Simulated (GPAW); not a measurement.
**Near-edge structure at the C K edge of LiCNO (R3m)**

What does one-electron theory with a core hole give for the C K edge of LiCNO (R3m)?

Main program and level: GPAW 26.7.0; X-ray absorption from dipole matrix elements to empty bands, plane-wave PAW LDA.

## (1) Set-up

Symmetry: R3m, No. 160, trigonal system. Conventional cell: a = 3.288 Å, b = 3.288 Å, c = 14.286 Å, α = 90.00°, β = 90.00°, γ = 120.00°. Nearest to O lie 1 C at 1.23 Å and 3 Li at 2.28 Å. Nearest to N lie 1 C at 1.19 Å and 3 Li at 2.18 Å. C has 1 N at 1.19 Å and 1 O at 1.23 Å nearest. Nearest to Li lie 3 N at 2.18 Å and 3 O at 2.28 Å. Farther neighbours and most contacts between anions are not listed.

## (2) The field without a hole

The ground state comes first: it tells whether the system has a gap, which decides how the excited electron is treated.

scf.py reads:

```python
import numpy as np
from ase import Atoms
from ase.parallel import parprint, paropen
from gpaw import GPAW, PW, FermiDirac, Mixer, MixerDif, setup_paths
from gpaw.test import gen
setup_paths.insert(0, '.')
gen('C', name='nch1s', xcname='LDA', corehole=(1, 0, 0), write_xml=True)
from gpaw.mpi import world
world.barrier()

atoms = Atoms('ONCLi',
    cell=[[1.64398818, 0.94915702, 4.76205393],
     [-1.64398818, 0.94915702, 4.76205393],
     [0, -1.89831404, 4.76205393]],
    scaled_positions=[[0.583319, 0.583319, 0.583319],
     [0.41396, 0.41396, 0.41396],
     [0.497462, 0.497462, 0.497462],
     [0.005259, 0.005259, 0.005259]],
    pbc=True)
atoms.calc = calc = GPAW(legacy_gpaw=True, mode=PW(500, force_complex_dtype=True), xc='LDA', setups={2: 'nch1s'},
    kpts={'size': (9, 9, 9), 'gamma': True}, occupations=FermiDirac(0.05),
    charge=0, mixer=Mixer(0.1, 5, 50), maxiter=150,
    convergence={'density': 0.0001, 'eigenstates': 1e-6}, txt='scf.txt')
energy = atoms.get_potential_energy() + calc.get_reference_energy()
ef = calc.get_fermi_level()
out = dict(energy=energy, fermi=ef, forces=atoms.get_forces().tolist())
parprint(f'all-electron energy {energy:.4f} eV, Fermi level {ef:.4f} eV')
ev = np.array([[calc.get_eigenvalues(k, s) for k in range(len(calc.get_ibz_k_points()))] for s in range(calc.get_number_of_spins())])
out['homo'], out['lumo'], out['counts'] = ev[ev < ef].max(), ev[ev > ef].min(), sorted(set((ev < ef).sum((0, 2)).tolist()))
out['filled'] = (ev[:, 0] < ef).sum(1).tolist()
import json
with paropen('out.json', 'w') as f:
    json.dump(out, f)
```

Command:

```sh
$ OMP_NUM_THREADS=1 mpirun -n 4 gpaw python scf.py
```

Numbers of over 12 decimals in the logs are rounded to 6 here.

Output:

```text
Input parameters:
  convergence: {density: 0.0001,
                eigenstates: 1e-06}
  kpts: {gamma: True,
         size: (9, 9, 9)}
  maxiter: 150
  mixer: {backend: pulay,
          beta: 0.1,
          method: separate,
          nmaxold: 5,
          weight: 50}
  mode: {ecut: 500.0,
         force_complex_dtype: True,
         name: pw}
  occupations: {fixmagmom: False,
                name: fermi-dirac,
                width: 0.05}
  setups: {2: nch1s}

Initialize ...

[... PAW data sets ...]

Reference energy: -4717.193855  # eV

Spin-paired calculation

[... convergence settings ...]
Symmetries present (total): 2
  [... symmetry matrices ...]

729 k-points: 9 x 9 x 9 Monkhorst-Pack grid
205 k-points in the irreducible part of the Brillouin zone
       k-points in crystal coordinates                weights
   0:     0.00000000    0.00000000    0.00000000          1/729
   1:     0.00000000    0.00000000    0.11111111          2/729
   2:     0.00000000    0.00000000    0.22222222          2/729
   3:     0.00000000    0.00000000    0.33333333          2/729
   4:     0.00000000    0.00000000    0.44444444          2/729
   5:     0.11111111   -0.11111111    0.00000000          2/729
   6:     0.11111111   -0.11111111    0.11111111          4/729
   7:     0.11111111   -0.11111111    0.22222222          4/729
   8:     0.11111111   -0.11111111    0.33333333          4/729
   9:     0.11111111   -0.11111111    0.44444444          4/729
          ...
 204:     0.44444444    0.44444444    0.44444444          2/729

Wave functions: Plane wave expansion
  Cutoff energy: 500.000 eV
  Number of coefficients (min, max): 1106, 1149
  Pulay-stress correction: 0.000000 eV/Ang^3 (de/decut=0.000000)
  Using FFTW library
  Wavefunction extrapolation:
    Improved wavefunction reuse through dual PAW basis

Occupation numbers: Fermi-Dirac:
  width: 0.0500  # eV

Eigensolver
   Davidson(niter=2)

Densities:
  Coarse grid: 27*27*27 grid
  Fine grid: 54*54*54 grid
  Total Charge: 0.000000

Density mixing:
  Method: separate
  Backend: pulay
  Linear mixing parameter: 0.1
  old densities: 5
  Width of damping distribution: 1.1
  Damping of long wavelength oscillations: 50

[... Hamiltonian set-up ...]
Number of atoms: 4
Number of atomic orbitals: 16
Number of bands in calculation: 14
Number of valence electrons: 16
Bands to converge: occupied

... initialized

Initializing position-dependent things.

Density initialized from atomic densities
Creating initial wave functions:
  14 bands from LCAO basis set

       O

       C
       N

       Li

Atomic positions and initial magnetic moments

Positions:
   0 O     -0.000000    0.000000    8.333390    ( 0.0000,  0.0000,  0.0000)
   1 N      0.000000    0.000000    5.913900    ( 0.0000,  0.0000,  0.0000)
   2 C     -0.000000    0.000000    7.106823    ( 0.0000,  0.0000,  0.0000)
   3 Li    -0.000000   -0.000000    0.075131    ( 0.0000,  0.0000,  0.0000)

Unit cell:
           periodic     x           y           z      points  spacing
  1. axis:    yes    1.643988    0.949157    4.762054    27     0.1034
  2. axis:    yes   -1.643988    0.949157    4.762054    27     0.1034
  3. axis:    yes    0.000000   -1.898314    4.762054    27     0.1034

  Lengths:   5.126476   5.126476   5.126476
  Angles:   37.408813  37.408813  37.408813

Effective grid spacing dv^(1/3) = 0.1313

iter:   1   -32.233103
iter:   2   -31.229130   -1.34  -0.78
iter:   3   -30.214893   -1.23  -0.89
iter:   4   -30.036569   -2.01  -1.21
iter:   5   -30.008898   -2.24  -1.44
iter:   6   -29.999628   -2.68  -1.70
iter:   7   -29.995280   -3.36  -2.13
iter:   8   -29.992790c  -3.55  -2.34
iter:   9   -29.992767c  -5.52  -2.69
iter:  10   -29.992638c  -4.82  -2.79
iter:  11   -29.992612c  -5.60  -3.17
iter:  12   -29.992600c  -6.05c -3.39
iter:  13   -29.992599c  -7.26c -3.87
iter:  14   -29.992599c  -7.42c -3.94
iter:  15   -29.992599c  -7.02c -4.06c

Converged after 15 iterations.

Dipole moment: (-0.000000, 0.000000, -0.357168) |e|*Ang

Energy contributions relative to reference atoms: (reference = -4717.193855)

Kinetic:        +22.269530
Potential:      -23.972097
External:        +0.000000
XC:             -28.269592
Entropy (-ST):   -0.000000
Local:           -0.020440
SIC:             +0.000000
--------------------------
Free energy:    -29.992599
Extrapolated:   -29.992599

Showing only first 2 kpts
 Kpt  Band  Eigenvalues  Occupancy
  0     6      0.36014    2.00000
  0     7      0.36014    2.00000
  0     8      4.94577    0.00000
  0     9      8.31321    0.00000

  1     6      0.11785    2.00000
  1     7      0.29006    2.00000
  1     8      5.36327    0.00000
  1     9      8.02868    0.00000

Fermi level: 1.59967

Gap: 4.423 eV
Transition (v -> c):
  (s=0, k=204, n=7, [0.44, 0.44, 0.44]) -> (s=0, k=0, n=8, [0.00, 0.00, 0.00])
Direct/indirect transitions are different
Direct gap: 4.586 eV
Transition at: (s=0, k=0, n=7, [0.00, 0.00, 0.00])

Forces in eV/Ang:
  0 O     0.00000   -0.00000   -0.71979
  1 N     0.00000   -0.00000    0.32138
  2 C     0.00000   -0.00000    0.35389
  3 Li    0.00000    0.00000    0.04992
Scalar-relativistic atomic LDA calculation for C (Carbon, Z=6)
Core hole in 1s state (1s occupation: 2.0)
300 radial gridpoints.
|------------------------------------------------|
|------------------------------------------------|
[... the atom generator's iteration count ...]

Energy contributions:
-------------------------
Kinetic:      +37.233774
XC:            -4.729621
Potential:    -69.944456
-------------------------
Total:        -37.440303

state      eigenvalue         ekin         rmax
-----------------------------------------------
1s^2.0 :    -9.951671    15.733548        0.175
2s^2.0 :    -0.501207     1.649369        1.216
2p^2.0 :    -0.198967     1.233970        1.191
-----------------------------------------------
(units: Bohr and Hartree)

Generating PAW setup
Kinetic energy of the core from tauc = 31.481335
Cutoffs:
rc(s)=1.200
rc(p)=1.200
rc(d)=1.200
rc(vbar)=1.080
rc(comp)=1.200
rc(nct)=1.200

Kinetic energy of the core states: 31.467096
Charge: 0.0
Core electrons: 2.0
Valence electrons: 4.0
Pseudo-core charge: 0.032813
Shape function alpha=6.944
Pseudo-electron charge 4.032078
state    eigenvalue         norm
--------------------------------
2s(2) :    -0.501207     1.045313
*s    :     0.498793
2p(2) :    -0.198967     0.954320
*p    :     0.801033
*d    :     0.000000
--------------------------------

Diagonalizing with gridspacing h=0.050

state   all-electron     PAW
-------------------------------
2s:      -0.501207    -0.501829
2p:      -0.198967    -0.199729
*d:                    0.045938
*f:                    0.074849
-------------------------------
all-electron energy -4747.1865 eV, Fermi level 1.5997 eV
```

Elapsed: 22 s, on 4 MPI ranks of Intel Xeon 6975P-C (Granite Rapids), shared host; peak memory 0.22 GiB.

The mesh shows a gap of 4.42 eV, so the hole is first treated in a charged cell, without the excited electron.

## (3) Spectrum without a core hole, C atom 3

Without a hole the spectrum is the empty density of states of the right symmetry on the absorber, weighted by matrix elements. It needs only the small cell and serves as the baseline. The data set with a hole of occupation 0 only carries the core orbital.

The absorber has 1 N at 1.19 Å and 1 O at 1.23 Å (linear, site symmetry 3m).

xas.py reads:

```python
import numpy as np
from ase import Atoms
from ase.parallel import parprint, paropen
from gpaw import GPAW, PW, FermiDirac, Mixer, MixerDif, setup_paths
from gpaw.test import gen
setup_paths.insert(0, '.')
gen('C', name='nch1s', xcname='LDA', corehole=(1, 0, 0), write_xml=True)
from gpaw.mpi import world
world.barrier()

atoms = Atoms('ONCLi',
    cell=[[1.64398818, 0.94915702, 4.76205393],
     [-1.64398818, 0.94915702, 4.76205393],
     [0, -1.89831404, 4.76205393]],
    scaled_positions=[[0.583319, 0.583319, 0.583319],
     [0.41396, 0.41396, 0.41396],
     [0.497462, 0.497462, 0.497462],
     [0.005259, 0.005259, 0.005259]],
    pbc=True)
atoms.calc = calc = GPAW(legacy_gpaw=True, mode=PW(500, force_complex_dtype=True), xc='LDA', setups={2: 'nch1s'},
    kpts={'size': (9, 9, 9), 'gamma': True}, occupations=FermiDirac(0.02),
    charge=0, mixer=Mixer(0.1, 5, 50), maxiter=150,
    convergence={'density': 0.0001, 'eigenstates': 1e-6}, txt='scf.txt')
energy = atoms.get_potential_energy() + calc.get_reference_energy()
ef = calc.get_fermi_level()
out = dict(energy=energy, fermi=ef, forces=atoms.get_forces().tolist())
parprint(f'all-electron energy {energy:.4f} eV, Fermi level {ef:.4f} eV')
ev = np.array([[calc.get_eigenvalues(k, s) for k in range(len(calc.get_ibz_k_points()))] for s in range(calc.get_number_of_spins())])
out['homo'], out['lumo'], out['counts'] = ev[ev < ef].max(), ev[ev > ef].min(), sorted(set((ev < ef).sum((0, 2)).tolist()))
out['filled'] = (ev[:, 0] < ef).sum(1).tolist()

from ase.units import Ha
from gpaw.xas import dipole_matrix_elements
nb = int(calc.get_number_of_electrons() / 2) + 30
top = nb
nscf = calc.fixed_density(kpts={'size': (8, 8, 8), 'gamma': True},
    convergence={'eigenstates': 1.0}, txt='nscf.txt')
nscf.diagonalize_full_hamiltonian(nbands=nb)
cell = atoms.cell.array
ops = [cell.T @ U.T @ np.linalg.inv(cell.T) for U in nscf.wfs.kd.symmetry.op_scc]
filled = [8]  # bands filled in the ground state, by spin
E = np.arange(-25, 34, 0.1)
fwhm = np.interp(E, [4, 25], [0.9, 3.5])
Y, X, zero, highest = 0, 0, 1e9, 1e9
for spin in range(nscf.get_number_of_spins()):
    wfs = nscf.wfs
    mine = wfs.bd.get_slice()  # this rank's bands
    A = dipole_matrix_elements(wfs.setups[2])
    eps = np.zeros((wfs.kd.nibzkpts, nb))
    d = np.zeros((3, A.shape[1], wfs.kd.nibzkpts, nb), complex)
    for kpt in wfs.kpt_u:
        if kpt.s == spin and 2 in kpt.P_ani:
            eps[kpt.k, mine] = kpt.eps_n * Ha
            d[:, :, kpt.k, mine] = (kpt.weight * wfs.nspins / 2) ** 0.5 * np.inner(A, kpt.P_ani[2])
    world.sum(eps)
    world.sum(d)
    T = np.einsum('amkn,bmkn->abkn', d, d.conj()).real
    T = sum(np.einsum('ai,ijkn,bj->abkn', R, T, R) for R in ops) / len(ops)
    empty = np.ones_like(eps, bool) & (np.arange(nb) >= filled[spin])
    zero, highest = min(zero, eps[empty].min()), min(highest, eps[:, top - 1].min())
    lines = [(eps, T, empty)] if spin == 0 else lines + [(eps, T, empty)]
for eps, T, empty in lines:
    f = np.einsum('aakn->akn', T).reshape(3, -1)
    x = eps.ravel() - zero
    w = np.interp(x, E, fwhm) / 2.35482
    g = np.exp(-0.5 * ((E[:, None] - x) / w) ** 2) / (w * (2 * np.pi) ** 0.5)
    Y = Y + (f * empty.ravel()) @ g.T
    X = X + (f * ~empty.ravel()) @ g.T
out.update(E=E.round(2).tolist(), xas=Y.tolist(), xes=X.tolist(), zero=zero, valid=highest - zero, nk=len(eps), nb=nb)
for i in range(0, len(E), 10):
    parprint(f'{E[i]:7.2f}', *(f'{v:10.3e}' for v in Y[:, i]))
import json
with paropen('out.json', 'w') as f:
    json.dump(out, f)
```

Command:

```sh
$ OMP_NUM_THREADS=1 mpirun -n 4 gpaw python xas.py
```

Output:

```text
Input parameters:
  convergence: {density: 0.0001,
                eigenstates: 1e-06}
  kpts: {gamma: True,
         size: (9, 9, 9)}
  maxiter: 150
  mixer: {backend: pulay,
          beta: 0.1,
          method: separate,
          nmaxold: 5,
          weight: 50}
  mode: {ecut: 500.0,
         force_complex_dtype: True,
         name: pw}
  occupations: {fixmagmom: False,
                name: fermi-dirac,
[...]
*p    :     0.801033
*d    :     0.000000
--------------------------------

Diagonalizing with gridspacing h=0.050

state   all-electron     PAW
-------------------------------
2s:      -0.501207    -0.501829
2p:      -0.198967    -0.199729
*d:                    0.045938
*f:                    0.074849
-------------------------------
all-electron energy -4747.1865 eV, Fermi level 1.5997 eV
[...]
32.00  1.243e-04  1.243e-04  2.002e-04
  33.00  1.059e-04  1.059e-04  1.513e-04
[key lines of the parts left out:]
Converged after 15 iterations.
Dipole moment: (-0.000000, 0.000000, -0.357168) |e|*Ang
Free energy:    -29.992599
Fermi level: 1.59967
```

Elapsed: 1.7 min, on 4 MPI ranks; peak memory 0.4 GiB.

The C K spectrum, C atom 3, no core hole (energy from the lowest empty level; intensity scaled to a mean of 1 over the first 20 eV; polarised curves are means over the symmetry-equivalent atoms):

| E (eV) | isotropic | ε ⊥ c | ε ∥ c |
| --- | --- | --- | --- |
| -2.0 | 0.00 | 0.00 | 0.00 |
| -1.5 | 0.00 | 0.00 | 0.00 |
| -1.0 | 0.00 | 0.00 | 0.00 |
| -0.5 | 0.00 | 0.00 | 0.00 |
| 0.0 | 0.01 | 0.01 | 0.01 |
| 0.5 | 0.26 | 0.37 | 0.04 |
| 1.0 | 1.75 | 2.58 | 0.09 |
| 1.5 | 3.28 | 4.86 | 0.12 |
| 2.0 | 3.56 | 5.30 | 0.08 |
| 2.5 | 5.29 | 7.90 | 0.08 |
| 3.0 | 5.42 | 8.07 | 0.11 |
| 3.5 | 2.64 | 3.90 | 0.13 |
| 4.0 | 0.55 | 0.78 | 0.11 |
| 4.5 | 0.19 | 0.24 | 0.10 |
| 5.0 | 0.13 | 0.16 | 0.09 |
| 5.5 | 0.14 | 0.16 | 0.09 |
| 6.0 | 0.28 | 0.35 | 0.13 |
| 6.5 | 0.42 | 0.54 | 0.19 |
| 7.0 | 0.46 | 0.55 | 0.28 |
| 7.5 | 0.46 | 0.49 | 0.41 |
| 8.0 | 0.43 | 0.39 | 0.51 |
| 8.5 | 0.37 | 0.29 | 0.53 |
| 9.0 | 0.30 | 0.22 | 0.46 |
| 9.5 | 0.27 | 0.22 | 0.37 |
| 10.0 | 0.33 | 0.34 | 0.32 |
| 10.5 | 0.50 | 0.57 | 0.35 |
| 11.0 | 0.73 | 0.87 | 0.44 |
| 11.5 | 0.90 | 1.10 | 0.50 |
| 12.0 | 0.95 | 1.17 | 0.50 |
| 12.5 | 0.88 | 1.09 | 0.45 |
| 13.0 | 0.78 | 0.98 | 0.39 |
| 13.5 | 0.71 | 0.90 | 0.34 |
| 14.0 | 0.67 | 0.86 | 0.29 |
| 14.5 | 0.65 | 0.85 | 0.26 |
| 15.0 | 0.67 | 0.88 | 0.27 |
| 15.5 | 0.72 | 0.92 | 0.31 |
| 16.0 | 0.73 | 0.90 | 0.39 |
| 16.5 | 0.69 | 0.81 | 0.45 |
| 17.0 | 0.62 | 0.68 | 0.51 |
| 17.5 | 0.56 | 0.56 | 0.56 |
| 18.0 | 0.53 | 0.48 | 0.62 |
| 18.5 | 0.53 | 0.43 | 0.72 |
| 19.0 | 0.55 | 0.40 | 0.85 |
| 19.5 | 0.60 | 0.39 | 1.03 |
| 20.0 | 0.68 | 0.38 | 1.28 |
| 20.5 | 0.81 | 0.39 | 1.64 |
| 21.0 | 0.98 | 0.41 | 2.11 |
| 21.5 | 1.19 | 0.44 | 2.67 |
| 22.0 | 1.40 | 0.47 | 3.26 |
| 22.5 | 1.59 | 0.50 | 3.78 |
| 23.0 | 1.73 | 0.52 | 4.15 |
| 23.5 | 1.79 | 0.53 | 4.31 |
| 24.0 | 1.78 | 0.55 | 4.24 |
| 24.5 | 1.71 | 0.57 | 3.97 |
| 25.0 | 1.59 | 0.61 | 3.55 |
| 25.5 | 1.46 | 0.67 | 3.05 |
| 26.0 | 1.35 | 0.74 | 2.55 |
| 26.5 | 1.25 | 0.82 | 2.11 |
| 27.0 | 1.19 | 0.90 | 1.76 |
| 27.5 | 1.15 | 0.96 | 1.52 |
| 28.0 | 1.12 | 1.00 | 1.37 |
| 28.5 | 1.10 | 1.01 | 1.28 |
| 29.0 | 1.06 | 0.98 | 1.22 |
| 29.5 | 1.00 | 0.93 | 1.16 |
| 30.0 | 0.93 | 0.84 | 1.09 |
| 30.5 | 0.83 | 0.74 | 1.02 |
| 31.0 | 0.73 | 0.63 | 0.93 |
| 31.5 | 0.63 | 0.53 | 0.83 |
| 32.0 | 0.55 | 0.45 | 0.73 |

Main maxima below 24 eV (height): 2.8 eV (5.77), 7.3 eV (0.46), 11.9 eV (0.95) and 23.7 eV (1.79). A K edge sees empty p states on the absorber.

The same matrix elements for filled bands give the C K emission of C atom 3 (ground-state approximation; energy from the lowest empty level, largest value 1):

| E (eV) | emission |
| --- | --- |
| -24.00 | 0.01 |
| -23.25 | 0.00 |
| -22.50 | 0.00 |
| -21.75 | 0.00 |
| -21.00 | 0.21 |
| -20.25 | 0.61 |
| -19.50 | 0.06 |
| -18.75 | 0.00 |
| -18.00 | 0.00 |
| -17.25 | 0.00 |
| -16.50 | 0.00 |
| -15.75 | 0.00 |
| -15.00 | 0.00 |
| -14.25 | 0.00 |
| -13.50 | 0.00 |
| -12.75 | 0.00 |
| -12.00 | 0.05 |
| -11.25 | 0.31 |
| -10.50 | 0.27 |
| -9.75 | 0.69 |
| -9.00 | 0.92 |
| -8.25 | 0.80 |
| -7.50 | 0.26 |
| -6.75 | 0.02 |
| -6.00 | 0.10 |
| -5.25 | 0.19 |
| -4.50 | 0.14 |
| -3.75 | 0.01 |
| -3.00 | 0.00 |
| -2.25 | 0.00 |
| -1.50 | 0.00 |
| -0.75 | 0.00 |
| 0.00 | 0.00 |
| 0.75 | 0.00 |
| 1.50 | 0.00 |
| 2.25 | 0.00 |
| 3.00 | 0.00 |

Emission maxima: -20.4 eV (0.67), -11.2 eV (0.32), -8.8 eV (1.00) and -5.0 eV (0.21).

## (4) Reference energy of the supercell

The photon energy needs a difference of total energies, so the cell and mesh of the coming hole run are first run without a hole.

Edit scf.py of step 2 so:

```diff
@@ -10,13 +10,25 @@
 
-atoms = Atoms('ONCLi',
-    cell=[[1.64398818, 0.94915702, 4.76205393],
-     [-1.64398818, 0.94915702, 4.76205393],
-     [0, -1.89831404, 4.76205393]],
-    scaled_positions=[[0.583319, 0.583319, 0.583319],
-     [0.41396, 0.41396, 0.41396],
-     [0.497462, 0.497462, 0.497462],
-     [0.005259, 0.005259, 0.005259]],
+atoms = Atoms('O4N4C4Li4',
+    cell=[[0, 3.79662807, 4.76205393],
+     [-3.28797636, 1.89831404, -4.76205393],
+     [-3.28797636, -1.89831404, 4.76205393]],
+    scaled_positions=[[0.583319, 0.416681, 0.583319],
+     [0.083319, 0.416681, 0.083319],
+     [0.583319, 0.916681, 0.083319],
+     [0.083319, 0.916681, 0.583319],
+     [0.41396, 0.58604, 0.41396],
+     [0.91396, 0.58604, 0.91396],
+     [0.41396, 0.08604, 0.91396],
+     [0.91396, 0.08604, 0.41396],
+     [0.497462, 0.502538, 0.497462],
+     [0.997462, 0.502538, 0.997462],
+     [0.497462, 0.002538, 0.997462],
+     [0.997462, 0.002538, 0.497462],
+     [0.005259, 0.994741, 0.005259],
+     [0.505259, 0.994741, 0.505259],
+     [0.005259, 0.494741, 0.505259],
+     [0.505259, 0.494741, 0.005259]],
     pbc=True)
-atoms.calc = calc = GPAW(legacy_gpaw=True, mode=PW(500, force_complex_dtype=True), xc='LDA', setups={2: 'nch1s'},
-    kpts={'size': (9, 9, 9), 'gamma': True}, occupations=FermiDirac(0.05),
+atoms.calc = calc = GPAW(legacy_gpaw=True, mode=PW(500, force_complex_dtype=True), xc='LDA', setups={8: 'nch1s'},
+    kpts={'size': (4, 4, 4), 'gamma': True}, occupations=FermiDirac(0.02),
     charge=0, mixer=Mixer(0.1, 5, 50), maxiter=150,
```

Command:

```sh
$ OMP_NUM_THREADS=1 mpirun -n 4 gpaw python scf.py
```

Output:

```text
Input parameters:
  convergence: {density: 0.0001,
                eigenstates: 1e-06}
  kpts: {gamma: True,
         size: (4, 4, 4)}
  maxiter: 150
  mixer: {backend: pulay,
          beta: 0.1,
          method: separate,
          nmaxold: 5,
          weight: 50}
  mode: {ecut: 500.0,
         force_complex_dtype: True,
         name: pw}
  occupations: {fixmagmom: False,
                name: fermi-dirac,
[...]
--------------------------------
2s(2) :    -0.501207     1.045313
*s    :     0.498793
2p(2) :    -0.198967     0.954320
*p    :     0.801033
*d    :     0.000000
--------------------------------

Diagonalizing with gridspacing h=0.050

state   all-electron     PAW
-------------------------------
2s:      -0.501207    -0.501829
2p:      -0.198967    -0.199729
*d:                    0.045938
*f:                    0.074849
-------------------------------
all-electron energy -18988.7357 eV, Fermi level 1.6264 eV
[key lines of the parts left out:]
Converged after 18 iterations.
Dipole moment: (0.000000, -0.000000, 1.447943) |e|*Ang
Free energy:   -119.960299
Fermi level: 1.62642
```

Elapsed: 19 s, on 4 MPI ranks; peak memory 0.31 GiB.

Reference energy: -18988.736 eV with the cores included.

[end of part 1 of 4]

[Banner, clock and machine lines of the logs are left out without a mark of their own.]

[Logs are printed without paths, hosts, clocks, repeated set-up lines and the standing remarks that a program may print on its own settings, such as how far it seeks lower states.]

[Hosts, paths, dates, database ids (printed as entryN), source tags and the programs' standing remarks are cut or masked in the printed files.]

[Lists of maxima count a maximum above −3 eV only where it reaches 4 % of the highest in the window and stands out from its surroundings by 2 % of it (1.5 % where it reaches 55 %); shoulders and weaker maxima are passed over, and of the rest the first, up to two pre-edge ones and the few strongest are named.]
